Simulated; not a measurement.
# 3-layer 1T-SnSSe (AA) in a perpendicular field, part 2 of 3

What dipole does a perpendicular field induce in the 3-layer 1T-SnSSe (AA), and does the gap follow? A positive field points along +c.

Plane-wave DFT, PBE-D3(BJ), built-in PAW.

So far. Step 2 (Relaxing the slab): The lattice constant a goes from 3.785 to 3.751 Å.

## Step 3: Single point, field 0, start network

A sawtooth potential applies the field, turning back in the middle of the vacuum. With the dipole correction the typed value is the field outside the slab. The induced dipole is small, so the SCF threshold is tight.

The cell differs from the one that the last finished run ended in (c 55.444 → 32.902 Å).

Contents of input.yaml:

```yaml
crystal:
  lattice:
    - [3.751369044, 0.0, 0.0]
    - [-1.875684522, 3.2487808911, 0.0]
    - [0.0, 0.0, 32.9016746955]
  atoms:
    - { symbol: Se, position: [0.6666666667, 0.3333333333, 0.273542307] }
    - { symbol: Sn, position: [0.0, 0.0, 0.3227003661] }
    - { symbol: S, position: [0.3333333333, 0.6666666667, 0.3671019394] }
    - { symbol: Se, position: [0.6666666667, 0.3333333333, 0.4533154436] }
    - { symbol: Sn, position: [0.0, 0.0, 0.5023737182] }
    - { symbol: S, position: [0.3333333333, 0.6666666667, 0.5467511779] }
    - { symbol: Se, position: [0.6666666667, 0.3333333333, 0.6329480244] }
    - { symbol: Sn, position: [0.0, 0.0, 0.6820603885] }
    - { symbol: S, position: [0.3333333333, 0.6666666667, 0.726457693] }
kpoints:
  mp_grid: { grid: [12, 12, 1] }
  band_path:
    path: [[0, 0, 0], [0.5, 0, 0], [0.33333333, 0.33333333, 0], [0, 0, 0]]
    npoints: 16
hamiltonian:
  xc: pbe
  dispersion: d3bj
scf:
  occupations: { method: fermi_dirac, width: 0.02585 }
  convergence: { dr2_threshold: 1.0e-10 }
efield:
  axis: 3
  dipole_correction: true
  ramp_position: 0.97
  ramp_width: 0.06
  amplitude: 0
output:
  dos: { projected: true, e_range: [-6, 5] }
  write_potential: true
  write_density: true
  volumetric_format: npy
  elf: true
```

The run is started by

```sh
$ dft run input.yaml --threads 4 --pin off --max-ram 8192MiB --backend cpu --events-out ev --progress --plain --runs-dir out
```

Numbers of over 12 decimals in the logs are rounded to 6 here.

What it wrote:

```text
[...]
Crystal: 9 atoms, lattice volume = 400.985 Å³
Basis set: ecut = 420 eV, 7909 PW (Γ)
Bands: 65, of which v1, the nominal top of the filled ones, is band 54 counted from 1 (53 counted from 0)
Symmetry: 6 space group operations
[...]
k-points: 19 of 144 (time reversal used)
[...]
SCF iter   1: F=—  HF=-37191.849515 eV  |F-HF|=—  |Δ(HF+E_count)|=         —  Δρ=1.62e-3  dr2=5.34e-2  ethr=1.77e-3  p=-0.056 e·Å  D=-2.52e-2 V/Å  ΔV_dip=0.83 eV  dr2_dipole=8.88e-3  V_vac-E_F(+/−)=6.02/5.19 eV  ⟨swp⟩=8.5  Hψ=5261  notcnv=0  defer=9
efield: sawtooth ramp at fractional position 0.9700 (set: `efield.ramp_position`, or a place that a band, a saddle search or an elastic batch's reference lends), width 0.0600; the density the first Hamiltonian is built on has a dipole p = -0.056 e·Å; the dipole correction subtracts the counter field D = -2.52e-2 V/Å, which shifts the + side's vacuum level by +0.83 eV against the − side's; the planar-averaged density in the ramp window peaks in size at 6.2e-6 e/Å³
[...]
SCF iter   2: F=—  HF=-37191.853480 eV  |F-HF|=—  |Δ(HF+E_count)|=   3.96e-3  Δρ=1.69e-3  dr2=9.10e-2  ethr=4.94e-5  p=-0.008 e·Å  D=-3.47e-3 V/Å  ΔV_dip=0.11 eV  dr2_dipole=4.56e-2  V_vac-E_F(+/−)=5.79/5.67 eV  ⟨swp⟩=4.2  Hψ=2543  notcnv=0  defer=93
[...]
SCF iter  14: F=-37191.841524 eV  HF=-37191.841524 eV  |F-HF|=1.82e-10  |Δ(HF+E_count)|=  8.00e-11  Δρ=5.10e-8  dr2=4.50e-11  ethr=1.00e-12  p=-0.048 e·Å  D=-2.16e-2 V/Å  ΔV_dip=0.71 eV  dr2_dipole=2.45e-11  V_vac-E_F(+/−)=6.05/5.34 eV  ⟨swp⟩=10.3  Hψ=4096  notcnv=0
SCF 1 converged in 14 iterations: F = -37191.841524 eV  dr2 = 4.50e-11
[...]
NSCF: frozen V_eff on 49 k-points
efield: sawtooth ramp at fractional position 0.9700 (kept from the solve that this one continues, or follows in the run), width 0.0600; the density the first Hamiltonian is built on has a dipole p = -0.048 e·Å; the dipole correction subtracts the counter field D = -2.16e-2 V/Å, which shifts the + side's vacuum level by +0.71 eV against the − side's; the planar-averaged density in the ramp window peaks in size at 1.0e-6 e/Å³
WARN: The output density's exchange-correlation potential varies sharply where the density is thin. Do not read a vacuum level from v_tot or v_xc, or from such a field of the output density. On a cell that repeats whose density bears no net charge and no dipole along the vacuum's axis use v_es (v_loc + v_h of the components); under efield.dipole_correction with no amplitude use v_es + v_field, which holds any externa [...]
SCF converged after 14 iterations
Free energy (F): -37191.841524 eV
[...]
Internal energy: -37191.841524 eV  (E = F + TS)
E sigma→0 (E₀):  -37191.841524 eV
Entropy (-TS):   -0.000000 eV (-0.000 meV/atom)
Fermi energy:    1.697821 eV
Dipole field:    D = -0.021609 V/Å  (p = -0.047884 e·Å, saw-weighted, corrected)
Work function:   Φ+ = 6.0475 eV   Φ− = 5.3365 eV
Levels:          The Fermi level and band energies are counted from a zero that moves with the ramp; work functions are not
[...]
--- Band table (eV; the first three rows and the last of 19) ---
  k-point 0: bands = [... 50 lower, 1.1602, 1.1602, 1.3673, 1.3673, 2.5690, 3.1600, 3.6787, 4.3244, ... 7 higher]
  k-point 1: bands = [... 50 lower, 0.9971, 1.0902, 1.1493, 1.3633, 3.0165, 3.4160, 3.7519, 4.7505, ... 7 higher]
  k-point 2: bands = [... 50 lower, 0.9082, 1.0390, 1.0877, 1.3158, 3.2799, 3.5261, 3.7945, 5.0848, ... 7 higher]
  k-point 18: bands = [... 50 lower, 0.1699, 0.3130, 0.6811, 0.7992, 2.6854, 3.1671, 3.6544, 6.0861, ... 7 higher]
```

It took 60 s on 4 threads of Intel Xeon at 2.50GHz (Skylake/Cascade Lake), shared host; peak memory 1.4 GiB.

The column dr2 measures how far the density is from self-consistency, as an energy; F and HF (Harris–Foulkes) agree once it is small.

Numbers from this step:

| Property | Result |
| --- | --- |
| dipole along the normal | -0.04788 e·Å |
| gap along the path | 0.6369 eV |
| smallest direct gap along the path | 1.011 eV |
| step between the vacuum levels | 0.7110 eV |
| ionisation energy, upper face | 6.378 eV |
| electron affinity, upper face | 5.741 eV |
| ionisation energy, lower face | 5.667 eV |
| gap, the smaller of path and mesh | 0.6369 eV |

Running mean over a fixed 2.8 Å (it still follows the layers) of the planar mean; the ramp of the sawtooth is left out. Electron's electrostatic potential energy less the Fermi level against z:

z (Å), electron's electrostatic potential energy less the Fermi level (eV) and a bar from the least value:
```
        4       5.34 ############################
        5       5.33 ############################
        6       5.29 ############################
        7       4.50 #########################
        8       1.68 #################
        9      -1.60 #######
       10      -3.36 ##
       11      -4.11 
       12      -2.26 #####
       13       0.10 ############
       14       0.77 ##############
       15      -1.68 #######
       16      -3.31 ##
       17      -3.90 #
       18      -1.88 #######
       19       0.42 #############
       20       0.85 ###############
       21      -1.67 #######
       22      -3.21 ###
       23      -3.60 ##
       24      -1.35 ########
       25       2.29 ###################
       26       5.55 #############################
       27       6.03 ##############################
       28       6.05 ##############################
       29       6.05 ##############################
```

The density of states has structure finer than the step of the table below, so its rows give means over 0.25 eV, whole bins alone (the curve runs from -6 to 2.3 eV). Peaks (eV: height): -1.750: 10.7, -1.560: 9.01, -1.420: 11.4, -1.310: 14.5, -1.040: 14.4, -0.870: 19.9, 1.470: 10.8.

Density of states against energy, zero at the Fermi level of the run, which the smearing sets inside the gap; means over each step:

```
energy (eV)  density of states (states/eV a cell)
      -5.75                                 0.775
      -5.50                                 0.211
      -5.25                                  1.07
      -5.00                                  2.82
      -4.75                                  4.38
      -4.50                                  4.68
      -4.25                                  4.24
      -4.00                                  4.04
      -3.75                                  5.05
      -3.50                                  6.57
      -3.25                                  6.82
      -3.00                                  7.57
      -2.75                                  6.53
      -2.50                                  6.07
      -2.25                                  5.15
      -2.00                                  5.28
      -1.75                                  8.56
      -1.50                                  7.81
      -1.25                                  8.56
      -1.00                                  11.1
      -0.75                                  9.59
      -0.50                                  3.21
      -0.25                                 0.159
       0.00                                     0
       0.25                                0.0645
       0.50                                 0.844
       0.75                                  1.82
       1.00                                  4.24
       1.25                                  4.38
       1.50                                  6.10
       1.75                                  4.50
       2.00                                  2.30
```

Projected DOS per atom over height of the atomic layer and energy from the Fermi level. Layers: Se Sn S Se Sn S Se Sn S from below.

Ten even steps from '_' (0.00 states/eV) to '@' (2.65 states/eV), each cell a mean:
```
____________......
........::..::::::
::::::..::........
..::........__..__
__..______________
__________________
__________________
..____--__::**__::
++__--%%__**@@__##
##__++++__--==__++
**__++--__==::__==
--__--::__--..__--
::__::::..--::..==
::..--::..==--::==
--::==::::==::..--
::::--::..--::..::
....::....::......
....::......::::::
....::....::......
............______
__________________
__________________
```
Columns: height of the atomic layer (Å) from 9 to 23.9 (not evenly spaced); rows upwards: energy from the Fermi level (eV) from -5.96 to 2.23.

Electronic bands along the path, in eV, zero at the Fermi level of the run, which the smearing sets inside the gap:

| point | band 51 | band 52 | band 53 | band 54 | band 55 | band 56 | band 57 | band 58 |
| --- | --- | --- | --- | --- | --- | --- | --- | --- |
| Γ | -0.54 | -0.54 | -0.33 | -0.33 | 0.87 | 1.46 | 1.98 | 2.63 |
| halfway | -0.93 | -0.74 | -0.72 | -0.48 | 1.14 | 1.48 | 1.81 | 3.55 |
| M | -1.21 | -1.15 | -0.97 | -0.70 | 0.31 | 0.55 | 0.82 | 3.47 |
| halfway | -1.48 | -1.35 | -1.07 | -0.91 | 1.02 | 1.23 | 1.44 | 4.31 |
| K | -1.53 | -1.38 | -1.02 | -0.90 | 0.99 | 1.47 | 1.96 | 4.39 |
| halfway | -1.49 | -1.08 | -0.83 | -0.63 | 1.60 | 1.74 | 1.98 | 4.22 |
| Γ | -0.54 | -0.54 | -0.33 | -0.33 | 0.87 | 1.46 | 1.98 | 2.63 |

ELF in the ca plane at fractional y = 0.000, with atoms of Sn within 0.2 Å of it. It is the smooth field of the valence electrons, not physical close to the nuclei.

Ten even steps from '0' (0.00) to '9' (0.73), each cell a mean:
```
00000000000000000001233100232100000013310023
00000000000000000122343322333210001234332233
00000000000000012466764333466641014677533335
00000000000000125899986323589862037998742357
00000000000000147999986312689983038999742258
00000000000000136899986323689973038999742258
00000000000000024678875333578751026888643346
00000000000000001234554333344320012455433334
00000000000000000001233101332100000123321123
00000000000000000000233000232000000013310013
```
Columns run along c (16.0 Å, from fractional 0.05 to 0.54 of the cell), rows up along a (3.8 Å). Atoms in or near the plane, at fractional coordinates: Sn at (0.32, 0.00), Sn at (0.50, 0.00).

Valence density in the ca plane at fractional y = 0.000, with atoms of Sn within 0.2 Å of it. It is the smooth field of the valence electrons, not physical close to the nuclei.

Ten steps, logarithmic in the rise over the least value, from '0' (0 e/Å³) to '9' (14 e/Å³), each cell a mean:
```
00000000000000001258985210000000124798521000
00000000000000011235653210000001123565321000
00000000000000111222322211000011122232221100
00000000000001122221112221100112222111222110
00000000000001222211112222100112221111122211
00000000000001122211112222100112222111222210
00000000000000112222222221100011222222222110
00000000000000011224442211000001122344221100
00000000000000001247874210000000124687421000
00000000000000001258985210000000125899521000
```
Columns run along c (16.0 Å, from fractional 0.10 to 0.59 of the cell), rows up along a (3.8 Å). Atoms in or near the plane, at fractional coordinates: Sn at (0.32, 0.00), Sn at (0.50, 0.00).

Electrostatic potential energy in the ca plane at fractional y = 0.000, with atoms of Sn within 0.2 Å of it. With pseudopotentials it is smooth inside the atoms' cores, unlike the true potential.

Ten even steps from '0' (-16 eV) to '9' (7 eV), each cell a mean:
```
99999999999999987408980378999999740799037899
99999999999999988610201589999998862021158899
99999999999999888753235788999998876323578899
99999999999999877777777778999987777777777889
99999999999998766788888767899976677888877789
99999999999999766778777777899986677877777789
99999999999999877775556788999988777555678899
99999999999999988630003689999998874000368899
99999999999999987504740479999999850475047899
99999999999999987309991378999999731899127899
```
Columns run along c (16.0 Å, from fractional 0.10 to 0.59 of the cell; values clipped at the 3rd and 97th percentile), rows up along a (3.8 Å). Atoms in or near the plane, at fractional coordinates: Sn at (0.32, 0.00), Sn at (0.50, 0.00).

The gap is 0.64 eV, with the valence edge 6.38 eV and the conduction edge 5.74 eV under the upper vacuum level.

## Step 4: Atoms held, field 0.1 V/Å

input.yaml, as its differences from that of step 3:

```diff
@@ -29,7 +29,6 @@
   dipole_correction: true
-  ramp_position: 0.97
-  ramp_width: 0.06
-  amplitude: 0
+  ramp_position: 0.962
+  ramp_width: 0.0714
+  amplitude: 0.1
 output:
-  dos: { projected: true, e_range: [-6, 5] }
   write_potential: true
@@ -37,2 +36 @@
   volumetric_format: npy
-  elf: true
```

What it wrote:

```text
[...]
Crystal: 9 atoms, lattice volume = 400.985 Å³
Basis set: ecut = 420 eV, 7909 PW (Γ)
Bands: 65, of which v1, the nominal top of the filled ones, is band 54 counted from 1 (53 counted from 0)
Symmetry: 6 space group operations
[...]
k-points: 19 of 144 (time reversal used)
[...]
k-point 0: bands = [... 50 lower, 1.1553, 1.1553, 1.4260, 1.4260, 2.5386, 3.1673, 3.7091, 4.2589, ... 7 higher]
  k-point 1: bands = [... 50 lower, 0.9324, 1.1283, 1.1445, 1.4223, 2.9752, 3.4227, 3.7924, 4.6853, ... 7 higher]
  k-point 2: bands = [... 50 lower, 0.8489, 1.0613, 1.0824, 1.3737, 3.2295, 3.5259, 3.8500, 5.0252, ... 7 higher]
  k-point 18: bands = [... 50 lower, 0.1717, 0.3066, 0.7190, 0.8236, 2.6580, 3.1652, 3.6867, 6.0513, ... 7 higher]
[key lines of the parts left out:]
SCF converged after 16 iterations
Free energy (F): -37191.841991 eV
Fermi energy:    1.700158 eV
Dipole field:    D = 0.025829 V/Å  (p = 0.057237 e·Å, saw-weighted, corrected)
```

The job ended after 57 s (4 threads; peak memory 1.3 GiB).

The dipole is 0.0572 e·Å, 0.105 e·Å from its value without field, and the gap 0.524 eV.

## Step 5: Single point, field -0.1 V/Å

input.yaml, as its differences from that of step 4:

```diff
@@ -31,3 +31,3 @@
   ramp_width: 0.0714
-  amplitude: 0.1
+  amplitude: -0.1
 output:
```

What it wrote:

```text
[...]
Crystal: 9 atoms, lattice volume = 400.985 Å³
Basis set: ecut = 420 eV, 7909 PW (Γ)
Bands: 65, of which v1, the nominal top of the filled ones, is band 54 counted from 1 (53 counted from 0)
Symmetry: 6 space group operations
[...]
k-points: 19 of 144 (time reversal used)
[...]
k-point 0: bands = [... 50 lower, 1.1700, 1.1700, 1.3112, 1.3112, 2.5959, 3.1556, 3.6564, 4.3934, ... 7 higher]
  k-point 1: bands = [... 50 lower, 1.0603, 1.0610, 1.1600, 1.3076, 3.0528, 3.4113, 3.7217, 4.8183, ... 7 higher]
  k-point 2: bands = [... 50 lower, 0.9637, 1.0244, 1.0998, 1.2629, 3.3259, 3.5300, 3.7475, 5.1409, ... 7 higher]
  k-point 18: bands = [... 50 lower, 0.1704, 0.3217, 0.6525, 0.7852, 2.7085, 3.1714, 3.6321, 6.1176, ... 7 higher]
[key lines of the parts left out:]
SCF converged after 15 iterations
Free energy (F): -37191.851561 eV
Fermi energy:    1.697629 eV
Dipole field:    D = -0.068971 V/Å  (p = -0.152839 e·Å, saw-weighted, corrected)
```

The job ended after 61 s (4 threads; peak memory 1.3 GiB).

The dipole is -0.153 e·Å, -0.105 e·Å from its value without field, and the gap 0.749 eV.

## Step 6: Atoms held, field 0.2 V/Å

input.yaml, as its differences from that of step 5:

```diff
@@ -31,3 +31,3 @@
   ramp_width: 0.0714
-  amplitude: -0.1
+  amplitude: 0.2
 output:
```

What it wrote:

```text
[...]
Crystal: 9 atoms, lattice volume = 400.985 Å³
Basis set: ecut = 420 eV, 7909 PW (Γ)
Bands: 65, of which v1, the nominal top of the filled ones, is band 54 counted from 1 (53 counted from 0)
Symmetry: 6 space group operations
[...]
k-points: 19 of 144 (time reversal used)
[...]
k-point 0: bands = [... 50 lower, 1.1488, 1.1488, 1.4815, 1.4815, 2.5014, 3.1722, 3.7417, 4.1927, ... 7 higher]
  k-point 1: bands = [... 50 lower, 0.8809, 1.1385, 1.1674, 1.4783, 2.9271, 3.4263, 3.8359, 4.6186, ... 7 higher]
  k-point 2: bands = [... 50 lower, 0.7857, 1.0765, 1.0854, 1.4297, 3.1737, 3.5240, 3.9055, 4.9596, ... 7 higher]
  k-point 18: bands = [... 50 lower, 0.1712, 0.2980, 0.7595, 0.8516, 2.6228, 3.1610, 3.7221, 6.0095, ... 7 higher]
[key lines of the parts left out:]
SCF converged after 17 iterations
Free energy (F): -37191.852980 eV
Fermi energy:    1.699810 eV
Dipole field:    D = 0.073365 V/Å  (p = 0.162576 e·Å, saw-weighted, corrected)
```

It took 65 s on 4 threads; peak memory 1.3 GiB; 3.9 min of CPU time.

The dipole is 0.163 e·Å, 0.210 e·Å from its value without field, and the gap 0.411 eV.

(Part 2 of 3 ends here.)

[Logs are printed without paths, hosts, clocks, repeated set-up lines and the standing remarks that a program may print on its own settings, such as how far it seeks lower states.]

[Hosts, paths, dates, database ids (printed as entryN), source tags and the programs' standing remarks are cut or masked in the printed files.]

[Maps of the electrostatic potential energy from the program leave out the sawtooth potential of an applied field or a dipole correction, so their vacuum need not be flat; planar profiles and work functions include it.]

[The density of states shown here was stored with 400 of the rows of the run's finer table, so its peaks can read low, often by over a quarter, or be missed, and its means over a window can be off by a tenth or more.]
